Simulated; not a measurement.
# 4-layer arsenene (AB) in a perpendicular field, part 3 of 4

Aim: how the 4-layer arsenene (AB) screens a field along its normal, and what the field does to its bands. A positive field points along +c.

Plane-wave DFT, LDA, built-in PAW (the session's first sound run).

So far, equivalent conductor thickness p/(ε₀AE) (Å): step 8 (response, atoms held) 15.5.

## 9. Field on, atoms free, field 0.1 V/Å

This step: plane-wave DFT, LDA, built-in PAW.

Now the atoms may follow the field. A weak field makes forces of meV/Å to tens of meV/Å, so the force tolerance is set well below the usual one.

Contents of input.yaml:

```yaml
crystal:
  lattice:
    - [3.6328072196, 0.0, 0.0]
    - [-1.8164036098, 3.1461033392, 0.0]
    - [0.0, 0.0, 31.0788696936]
  atoms:
    - { symbol: As, position: [0.6666666667, 0.3333333333, 0.2895858211] }
    - { symbol: As, position: [0.3333333333, 0.6666666667, 0.3323023908] }
    - { symbol: As, position: [0.0, 0.0, 0.40197889] }
    - { symbol: As, position: [0.6666666667, 0.3333333333, 0.4447207383] }
    - { symbol: As, position: [0.6666666667, 0.3333333333, 0.5552792617] }
    - { symbol: As, position: [0.3333333333, 0.6666666667, 0.59802111] }
    - { symbol: As, position: [0.0, 0.0, 0.6676976092] }
    - { symbol: As, position: [0.6666666667, 0.3333333333, 0.7104141789] }
kpoints:
  mp_grid: { grid: [12, 12, 1] }
hamiltonian:
  xc: lda
scf:
  occupations: { method: fermi_dirac, width: 0.05 }
  convergence: { dr2_threshold: 1.0e-10 }
efield:
  axis: 3
  dipole_correction: true
  ramp_position: 0.97
  ramp_width: 0.06
  amplitude: 0.1
relax:
  f_tol: 0.001
  max_steps: 60
output:
  write_potential: true
  write_density: true
  volumetric_format: npy
```

Launch:

```bash
$ dft run input.yaml --threads 8 --pin off --max-ram 12288MiB --backend cpu --events-out ev --progress --plain --runs-dir out
```

Numbers of over 12 decimals in the logs are rounded to 6 here.

Output:

```text
[...]
Crystal: 8 atoms, lattice volume = 355.206 Å³
Basis set: ecut = 420 eV, 6847 PW (Γ)
Bands: 72, of which v1, the nominal top of the filled ones, is band 60 counted from 1 (59 counted from 0)
Symmetry: 6 space group operations
k-points: 19 of 144 (time reversal used)
[...]
SCF iter  13: F=-38188.676871 eV  HF=-38188.676871 eV  |F-HF|=1.16e-10  |Δ(HF+E_count)|=  2.18e-11  Δρ=4.11e-8  dr2=1.92e-11  ethr=1.00e-12  p=0.098 e·Å  D=5.01e-2 V/Å  ΔV_dip=-1.56 eV  dr2_dipole=4.08e-13  V_vac-E_F(+/−)=5.04/3.75 eV  ⟨swp⟩=6.0  Hψ=5461  notcnv=0
SCF 1 converged in 13 iterations: F = -38188.676871 eV  dr2 = 1.92e-11
[...]
relax step   1: F+E_penalty+E_count = -38188.67687095 eV  Δ(F+E_penalty+E_count) = +0.000e0 eV  max|allowed force component| = 5.756e-3 eV/Å  Δτ_max = 0.0000 Å  (13 SCF iters, accepted)
[...]
SCF iter   7: F=-38188.676871 eV  HF=-38188.676871 eV  |F-HF|=8.73e-11  |Δ(HF+E_count)|=  4.37e-11  Δρ=1.41e-7  dr2=5.11e-11  ethr=1.00e-12  p=0.098 e·Å  D=5.02e-2 V/Å  ΔV_dip=-1.56 eV  dr2_dipole=2.99e-12  V_vac-E_F(+/−)=5.04/3.75 eV  ⟨swp⟩=6.0  Hψ=7055  notcnv=0
SCF 2 converged in 7 iterations: F = -38188.676871 eV  dr2 = 5.11e-11
relax step   2: F+E_penalty+E_count = -38188.67687054 eV  Δ(F+E_penalty+E_count) = +4.072e-7 eV  max|allowed force component| = 3.445e-3 eV/Å  Δτ_max = 0.0032 Å  (7 SCF iters, rejected (line search))
SCF iter   1: F=—  HF=-38188.676807 eV  |F-HF|=—  |Δ(HF+E_count)|=         —  Δρ=7.72e-5  dr2=8.67e-6  ethr=7.33e-8  p=0.098 e·Å  D=5.02e-2 V/Å  ΔV_dip=-1.56 eV  dr2_dipole=1.40e-8  V_vac-E_F(+/−)=5.04/3.75 eV  ⟨swp⟩=3.4  Hψ=3218  notcnv=0  defer=71
[...]
SCF iter   7: F=-38188.676875 eV  HF=-38188.676875 eV  |F-HF|=7.28e-11  |Δ(HF+E_count)|=    0.00e0  Δρ=7.53e-8  dr2=2.01e-11  ethr=1.00e-12  p=0.098 e·Å  D=5.02e-2 V/Å  ΔV_dip=-1.56 eV  dr2_dipole=2.56e-13  V_vac-E_F(+/−)=5.04/3.75 eV  ⟨swp⟩=7.6  Hψ=6709  notcnv=0
SCF 3 converged in 7 iterations: F = -38188.676875 eV  dr2 = 2.01e-11
relax step   3: F+E_penalty+E_count = -38188.67687508 eV  Δ(F+E_penalty+E_count) = -4.131e-6 eV  max|allowed force component| = 3.701e-4 eV/Å  Δτ_max = 0.0013 Å  (7 SCF iters, accepted)
[...]
the band table was solved once a step of the walk had ended and its energy, with any forces and stress, was formed, with the checks that follow a solve (6176 applications of the Hamiltonian). They found nothing against the state; the energy, forces and stress were not computed again (output.eigenvalues in the input reference)
[...]
SCF converged after 7 iterations
Free energy (F): -38188.676875 eV
[...]
Internal energy: -38188.669609 eV  (E = F + TS)
E sigma→0 (E₀):  -38188.673242 eV
Entropy (-TS):   -0.007266 eV (-0.908 meV/atom)
Fermi energy:    2.874281 eV
Dipole field:    D = 0.050158 V/Å  (p = 0.098459 e·Å, saw-weighted, corrected)
Work function:   not extracted (applied field tilts the vacuum); planar V_es + V_field profile in the machine report
[...]
--- Forces (eV/Å), atoms counted from 1 ---
  atom   1  As    -0.00000000    -0.00000000     0.00024945
  atom   2  As     0.00000000     0.00000000    -0.00015887
  atom   3  As    -0.00000000    -0.00000000     0.00013647
  atom   4  As     0.00000000     0.00000000    -0.00022634
  atom   5  As    -0.00000000    -0.00000000     0.00002448
  atom   6  As     0.00000000     0.00000000     0.00012588
  atom   7  As    -0.00000000    -0.00000000    -0.00036978
  atom   8  As     0.00000000     0.00000000     0.00022125
  max |Σ_I F_I| component: 2.54e-6 eV/Å
--- Band table (eV; the first three rows and the last of 19) ---
  k-point 0: bands = [... 56 lower, 1.3752, 1.3752, 2.1320, 2.8043, 2.9665, 3.5088, 4.2504, 4.2504, ... 8 higher]
  k-point 1: bands = [... 56 lower, 1.2729, 1.2843, 2.6558, 3.1910, 3.4633, 3.7485, 4.2250, 4.3726, ... 8 higher]
  k-point 2: bands = [... 56 lower, 0.9389, 1.2669, 2.1373, 2.3285, 3.6289, 3.9377, 4.6657, 4.8228, ... 8 higher]
  k-point 18: bands = [... 56 lower, -0.4800, -0.4756, -0.0480, 0.6353, 3.8289, 3.8307, 4.3110, 4.3168, ... 8 higher]
--- Relaxed structure (3 steps of the walk, 2 accepted, 0 SCFs on fresh bases) ---
  F+E_penalty+E_count = -38188.67687508 eV   max|allowed force component| = 3.701e-4 eV/Å
  atoms:
    - { symbol: As, position: [0.666667, 0.333333, 0.289616] }
    - { symbol: As, position: [0.333333, 0.666667, 0.332319] }
[...]
- { symbol: As, position: [0.666667, 0.333333, 0.444762] }
    - { symbol: As, position: [0.666667, 0.333333, 0.555238] }
    - { symbol: As, position: [0.333333, 0.666667, 0.597980] }
[...]
- { symbol: As, position: [0.666667, 0.333333, 0.710399] }
```

The job ended after 32 s (8 threads of Arm Neoverse N1, shared host; peak memory 1.4 GiB).

Hardly anything moved in the relaxation; the energy changed by under 0.2 meV an atom.

Numbers from this step:

- energy at zero smearing: -38188.6732 eV
- dipole along the normal: 0.09846 e·Å

The relaxation took 3 steps and lowered the energy by 4.1e-6 eV; the largest force on the free atoms ends at 3.7e-4 eV/Å.

The dipole is 0.0985 e·Å.

## 10. Field on, atoms free, field -0.1 V/Å

The opposite sign, again from the field-free geometry; the difference of the two cancels what relaxes without a field.

Edit input.yaml of step 9 so:

```diff
@@ -26,3 +26,3 @@
   ramp_width: 0.06
-  amplitude: 0.1
+  amplitude: -0.1
 relax:
```

Output:

```text
[...]
Crystal: 8 atoms, lattice volume = 355.206 Å³
Basis set: ecut = 420 eV, 6847 PW (Γ)
Bands: 72, of which v1, the nominal top of the filled ones, is band 60 counted from 1 (59 counted from 0)
Symmetry: 6 space group operations
k-points: 19 of 144 (time reversal used)
[...]
atoms:
    - { symbol: As, position: [0.666667, 0.333333, 0.289601] }
    - { symbol: As, position: [0.333333, 0.666667, 0.332334] }
[...]
- { symbol: As, position: [0.666667, 0.333333, 0.444762] }
    - { symbol: As, position: [0.666667, 0.333333, 0.555238] }
    - { symbol: As, position: [0.333333, 0.666667, 0.597980] }
[...]
- { symbol: As, position: [0.666667, 0.333333, 0.710384] }
[key lines of the parts left out:]
SCF converged after 7 iterations
Free energy (F): -38188.676875 eV
Fermi energy:    2.874281 eV
Dipole field:    D = -0.050157 V/Å  (p = -0.098458 e·Å, saw-weighted, corrected)
```

Wall time 31 s (8 threads); peak memory 1.4 GiB.

Hardly anything moved in the relaxation; the energy changed by under 0.2 meV an atom.

Numbers from this step:

| Quantity | Value |
| --- | --- |
| dipole along the normal | -0.09846 e·Å |

The relaxation took 3 steps and lowered the energy by 4.1e-6 eV; the largest force on the free atoms ends at 3.7e-4 eV/Å.

The dipole is -0.0985 e·Å.

## 11. Response, atoms relaxed

This step: plane-wave DFT, LDA, built-in PAW; response to a field along the normal, atoms relaxed.

The same analysis on the two relaxed runs holds the ionic part too; their mesh is coarser, so small differences from the held value can come from that.

This step gave:

```yaml
equivalent_conductor_thickness_p_eps_0ae: 15.59 Å
```

The dipole of the cell by applied field:

```tsv
applied field (V/Å)	dipole of the cell (e·Å)
-0.1000	-0.0985
0.1000	0.0985
```

Local field over the applied field, running mean. From the potentials at -0.1 and 0.1 V/Å; running mean over 2.5 Å. The local field over applied field by z:

```tsv
z (Å)	local field over applied field
5	0.991
6	0.944
7	0.752
8	0.400
9	0.0997
10	0.0215
11	0.0214
12	0.0191
13	0.00511
14	0.00335
15	0.00923
16	0.00972
17	0.00357
18	0.00482
19	0.0164
20	0.0214
21	0.0191
22	0.0826
23	0.371
24	0.726
25	0.936
26	0.990
```

The induced electron density oscillates, so the rows of the table below give means over windows of 1 Å about each position, cut where the curve ends. Its maxima inside the range that stand out by 2 % of the span (Å: e/Å³ per V/Å): 7.8: 0.00295, 9.4: 0.00774, 10.1: 0.00728, 13.2: 2.1e-4, 17.0: 2.3e-4, 20.4: 0.00701, 21.4: -0.00438, 22.3: 0.00598. Its minima: 8.8: -0.00598, 9.6: 0.00438, 10.6: -0.00701, 14.1: -2.3e-4, 17.8: -2.1e-4, 21.0: -0.00728, 21.7: -0.00774, 23.3: -0.00295.

Electrons, planar mean, per unit field. Induced electron density against z; means over each step:

```tsv
z (Å)	induced electron density (e/Å³ per V/Å)
5	4.6e-5
6	3.2e-4
7	0.00156
8	0.00180
9	0.00107
10	0.00361
11	-0.00289
12	-1.1e-4
13	1.8e-4
14	-8.6e-5
15	-7.8e-5
16	6.7e-5
17	1.1e-4
18	-1.8e-4
19	7.3e-5
20	0.00239
21	-0.00268
22	-0.00176
23	-0.00129
24	-0.00171
25	-3.7e-4
26	-5.4e-5
```

The induced dipole is that of a conductor 15.59 Å thick.

## 12. Same geometry, cutoff 420 eV, functional LDA

This step: plane-wave DFT, LDA, built-in PAW.

The geometry is kept and the functional is LDA; other changes against the main runs: SCF threshold 1.0e-10 → 1.0e-09 eV and k-mesh 18×18×1 → 6×6×1.

Edit input.yaml of step 10 so:

```diff
@@ -15,3 +15,3 @@
 kpoints:
-  mp_grid: { grid: [12, 12, 1] }
+  mp_grid: { grid: [6, 6, 1] }
 hamiltonian:
@@ -20,3 +20,3 @@
   occupations: { method: fermi_dirac, width: 0.05 }
-  convergence: { dr2_threshold: 1.0e-10 }
+  convergence: { dr2_threshold: 1.0e-09 }
 efield:
@@ -26,6 +26,3 @@
   ramp_width: 0.06
-  amplitude: -0.1
-relax:
-  f_tol: 0.001
-  max_steps: 60
+  amplitude: 0.1
 output:
```

Output:

```text
[...]
Crystal: 8 atoms, lattice volume = 355.206 Å³
Basis set: ecut = 420 eV, 6847 PW (Γ)
Bands: 72, of which v1, the nominal top of the filled ones, is band 60 counted from 1 (59 counted from 0)
Symmetry: 6 space group operations
k-points: 7 of 36 (time reversal used)
[...]
SCF iter  13: F=-38188.651125 eV  HF=-38188.651125 eV  |F-HF|=6.48e-10  |Δ(HF+E_count)|=  1.09e-10  Δρ=7.41e-8  dr2=2.90e-10  ethr=1.00e-12  p=0.097 e·Å  D=4.95e-2 V/Å  ΔV_dip=-1.54 eV  dr2_dipole=1.98e-10  V_vac-E_F(+/−)=5.16/3.84 eV  ⟨swp⟩=8.9  Hψ=1325  notcnv=0
SCF 1 converged in 13 iterations: F = -38188.651125 eV  dr2 = 2.90e-10
[...]
SCF converged after 13 iterations
Free energy (F): -38188.651125 eV
[...]
Internal energy: -38188.642770 eV  (E = F + TS)
E sigma→0 (E₀):  -38188.646948 eV
Entropy (-TS):   -0.008355 eV (-1.044 meV/atom)
Fermi energy:    2.730715 eV
Dipole field:    D = 0.049477 V/Å  (p = 0.097122 e·Å, saw-weighted, corrected)
Work function:   not extracted (applied field tilts the vacuum); planar V_es + V_field profile in the machine report
[...]
--- Band table (eV; the first three rows and the last of 7) ---
  k-point 0: bands = [... 56 lower, 1.4243, 1.4243, 2.1670, 2.8346, 3.0016, 3.5478, 4.2945, 4.2945, ... 8 higher]
  k-point 1: bands = [... 56 lower, 0.9868, 1.3060, 2.1824, 2.3758, 3.6665, 3.9771, 4.7080, 4.8681, ... 8 higher]
  k-point 2: bands = [... 56 lower, 0.1496, 0.2013, 1.1536, 1.7413, 2.8190, 3.1457, 4.6342, 4.8771, ... 8 higher]
  k-point 6: bands = [... 56 lower, -0.4317, -0.4246, -0.0156, 0.6715, 3.8682, 3.8694, 4.3501, 4.3587, ... 8 higher]
```

Run time: 6.3 s. Hardware: 8 threads; peak memory 1 GiB.

Numbers from this step:

* energy at zero smearing: -38188.6469 eV
* dipole along the normal: 0.09712 e·Å

The dipole is 0.0971 e·Å.

## 13. Same geometry, cutoff 420 eV, functional LDA (run 2)

The same run in the opposite field.

Edit input.yaml of step 12 so:

```diff
@@ -26,3 +26,3 @@
   ramp_width: 0.06
-  amplitude: 0.1
+  amplitude: -0.1
 output:
```

Output:

```text
[...]
Crystal: 8 atoms, lattice volume = 355.206 Å³
Basis set: ecut = 420 eV, 6847 PW (Γ)
Bands: 72, of which v1, the nominal top of the filled ones, is band 60 counted from 1 (59 counted from 0)
Symmetry: 6 space group operations
k-points: 7 of 36 (time reversal used)
[...]
k-point 0: bands = [... 56 lower, 1.4243, 1.4243, 2.1670, 2.8346, 3.0016, 3.5478, 4.2945, 4.2945, ... 8 higher]
  k-point 1: bands = [... 56 lower, 0.9868, 1.3060, 2.1824, 2.3758, 3.6665, 3.9771, 4.7080, 4.8681, ... 8 higher]
  k-point 2: bands = [... 56 lower, 0.1496, 0.2013, 1.1536, 1.7413, 2.8190, 3.1457, 4.6342, 4.8771, ... 8 higher]
  k-point 6: bands = [... 56 lower, -0.4317, -0.4246, -0.0156, 0.6715, 3.8682, 3.8694, 4.3501, 4.3587, ... 8 higher]
[key lines of the parts left out:]
SCF converged after 12 iterations
Free energy (F): -38188.651125 eV
Fermi energy:    2.730718 eV
Dipole field:    D = -0.049476 V/Å  (p = -0.097121 e·Å, saw-weighted, corrected)
```

Wall time 6.2 s (8 threads); peak memory 1 GiB.

The dipole is -0.0971 e·Å.

## 14. Response at this level

This step: plane-wave DFT, LDA, built-in PAW; response to a field along the normal, atoms held.

The two signs of the field give the slope at this level.

This step gave:

```yaml
equivalent_conductor_thickness_p_eps_0ae: 15.38 Å
```

The induced dipole is that of a conductor 15.38 Å thick.

## 15. Same geometry, cutoff 420 eV, functional PBE

This step: plane-wave DFT, PBE, built-in PAW.

The geometry is kept and the functional is PBE; other changes against the main runs: SCF threshold 1.0e-10 → 1.0e-09 eV and k-mesh 18×18×1 → 6×6×1.

Edit input.yaml of step 13 so:

```diff
@@ -17,3 +17,3 @@
 hamiltonian:
-  xc: lda
+  xc: pbe
 scf:
@@ -26,3 +26,3 @@
   ramp_width: 0.06
-  amplitude: -0.1
+  amplitude: 0.1
 output:
```

Output:

```text
[...]
Crystal: 8 atoms, lattice volume = 355.206 Å³
Basis set: ecut = 420 eV, 6847 PW (Γ)
Bands: 72, of which v1, the nominal top of the filled ones, is band 60 counted from 1 (59 counted from 0)
Symmetry: 6 space group operations
k-points: 7 of 36 (time reversal used)
[...]
k-point 0: bands = [... 56 lower, 1.6790, 1.6790, 2.5364, 3.2069, 3.3990, 3.8930, 4.5799, 4.5799, ... 8 higher]
  k-point 1: bands = [... 56 lower, 1.2403, 1.5778, 2.4778, 2.6751, 4.0259, 4.3141, 5.0265, 5.1611, ... 8 higher]
  k-point 2: bands = [... 56 lower, 0.4012, 0.4524, 1.4386, 2.0218, 3.1743, 3.4862, 4.9632, 5.1897, ... 8 higher]
  k-point 6: bands = [... 56 lower, -0.1603, -0.1527, 0.2406, 0.9291, 4.2140, 4.2153, 4.6807, 4.6895, ... 8 higher]
[key lines of the parts left out:]
SCF converged after 12 iterations
Free energy (F): -38848.720760 eV
Fermi energy:    3.087417 eV
Dipole field:    D = 0.049467 V/Å  (p = 0.097103 e·Å, saw-weighted, corrected)
```

Elapsed: 6.2 s, on 8 threads; peak memory 1 GiB; 47 s of CPU time.

The dipole is 0.0971 e·Å.

## 16. Same geometry, cutoff 420 eV, functional PBE (run 2)

The same run in the opposite field.

Edit input.yaml of step 15 so:

```diff
@@ -26,3 +26,3 @@
   ramp_width: 0.06
-  amplitude: 0.1
+  amplitude: -0.1
 output:
```

Output:

```text
[...]
Crystal: 8 atoms, lattice volume = 355.206 Å³
Basis set: ecut = 420 eV, 6847 PW (Γ)
Bands: 72, of which v1, the nominal top of the filled ones, is band 60 counted from 1 (59 counted from 0)
Symmetry: 6 space group operations
k-points: 7 of 36 (time reversal used)
[...]
k-point 0: bands = [... 56 lower, 1.6790, 1.6790, 2.5364, 3.2069, 3.3990, 3.8930, 4.5799, 4.5799, ... 8 higher]
  k-point 1: bands = [... 56 lower, 1.2403, 1.5778, 2.4778, 2.6751, 4.0259, 4.3141, 5.0265, 5.1611, ... 8 higher]
  k-point 2: bands = [... 56 lower, 0.4012, 0.4524, 1.4386, 2.0218, 3.1743, 3.4862, 4.9632, 5.1897, ... 8 higher]
  k-point 6: bands = [... 56 lower, -0.1603, -0.1527, 0.2406, 0.9291, 4.2140, 4.2153, 4.6807, 4.6895, ... 8 higher]
[key lines of the parts left out:]
SCF converged after 12 iterations
Free energy (F): -38848.720760 eV
Fermi energy:    3.087418 eV
Dipole field:    D = -0.049467 V/Å  (p = -0.097103 e·Å, saw-weighted, corrected)
```

Run time: 6.2 s. Hardware: 8 threads; peak memory 1 GiB; 46 s of CPU time.

The dipole is -0.0971 e·Å.

## 17. Response at this level

This step: plane-wave DFT, PBE, built-in PAW; response to a field along the normal, atoms held.

The induced dipole is that of a conductor 15.37 Å thick.

## 18. Same geometry, cutoff 500 eV, functional r2SCAN

This step: plane-wave DFT, r2SCAN, built-in PAW.

The geometry is kept and the functional is r2SCAN; other changes against the main runs: SCF threshold 1.0e-10 → 1.0e-09 eV, cutoff 420 → 500 and k-mesh 18×18×1 → 6×6×1.

Edit input.yaml of step 16 so:

```diff
@@ -17,3 +17,3 @@
 hamiltonian:
-  xc: pbe
+  xc: r2scan
 scf:
@@ -26,3 +26,3 @@
   ramp_width: 0.06
-  amplitude: -0.1
+  amplitude: 0.1
 output:
```

Output:

```text
[...]
Crystal: 8 atoms, lattice volume = 355.206 Å³
Basis set: ecut = 500 eV, 9137 PW (Γ), exchange–correlation on 108×108×960 points (64 copies of the dense FFT grid, shifted against one another)
Bands: 72, of which v1, the nominal top of the filled ones, is band 60 counted from 1 (59 counted from 0)
Symmetry: 6 space group operations
k-points: 7 of 36 (time reversal used)
[...]
k-point 0: bands = [... 56 lower, 1.3829, 1.3829, 2.5124, 3.2535, 3.5303, 3.9458, 4.4795, 4.4795, ... 8 higher]
  k-point 1: bands = [... 56 lower, 0.9201, 1.3179, 2.3269, 2.5411, 4.0722, 4.3440, 5.0346, 5.0857, ... 8 higher]
  k-point 2: bands = [... 56 lower, 0.0495, 0.0969, 1.2069, 1.8077, 3.1925, 3.5139, 5.0357, 5.2610, ... 8 higher]
  k-point 6: bands = [... 56 lower, -0.4922, -0.4835, -0.0904, 0.6294, 4.2298, 4.2307, 4.7202, 4.7309, ... 8 higher]
[key lines of the parts left out:]
SCF converged after 13 iterations
Free energy (F): -38916.246682 eV
Fermi energy:    3.107906 eV
Dipole field:    D = 0.049121 V/Å  (p = 0.096425 e·Å, saw-weighted, corrected)
```

Run time: 13 s. Hardware: 8 threads; peak memory 1.8 GiB.

The dipole is 0.0964 e·Å.

## 19. Same geometry, cutoff 500 eV, functional r2SCAN (run 2)

The same run in the opposite field.

Edit input.yaml of step 18 so:

```diff
@@ -26,3 +26,3 @@
   ramp_width: 0.06
-  amplitude: 0.1
+  amplitude: -0.1
 output:
```

Output:

```text
[...]
Crystal: 8 atoms, lattice volume = 355.206 Å³
Basis set: ecut = 500 eV, 9137 PW (Γ), exchange–correlation on 108×108×960 points (64 copies of the dense FFT grid, shifted against one another)
Bands: 72, of which v1, the nominal top of the filled ones, is band 60 counted from 1 (59 counted from 0)
Symmetry: 6 space group operations
k-points: 7 of 36 (time reversal used)
[...]
k-point 0: bands = [... 56 lower, 1.3829, 1.3829, 2.5124, 3.2535, 3.5303, 3.9458, 4.4795, 4.4795, ... 8 higher]
  k-point 1: bands = [... 56 lower, 0.9201, 1.3179, 2.3269, 2.5411, 4.0722, 4.3440, 5.0346, 5.0857, ... 8 higher]
  k-point 2: bands = [... 56 lower, 0.0495, 0.0969, 1.2069, 1.8077, 3.1925, 3.5139, 5.0357, 5.2610, ... 8 higher]
  k-point 6: bands = [... 56 lower, -0.4922, -0.4835, -0.0904, 0.6294, 4.2298, 4.2307, 4.7202, 4.7309, ... 8 higher]
[key lines of the parts left out:]
SCF converged after 13 iterations
Free energy (F): -38916.246682 eV
Fermi energy:    3.107906 eV
Dipole field:    D = -0.049121 V/Å  (p = -0.096425 e·Å, saw-weighted, corrected)
```

It took 13 s on 8 threads; peak memory 1.8 GiB.

The dipole is -0.0964 e·Å.

## 20. Response at this level

This step: plane-wave DFT, r2SCAN, built-in PAW; response to a field along the normal, atoms held.

The induced dipole is that of a conductor 15.27 Å thick.

(Continued in part 4 of 4.)

[Logs are printed without paths, hosts, clocks, repeated set-up lines and the standing remarks that a program may print on its own settings, such as how far it seeks lower states.]

[Hosts, paths, dates, database ids (printed as entryN), source tags and the programs' standing remarks are cut or masked in the printed files.]

[Maps of the electrostatic potential energy from the program leave out the sawtooth potential of an applied field or a dipole correction, so their vacuum need not be flat; planar profiles and work functions include it.]
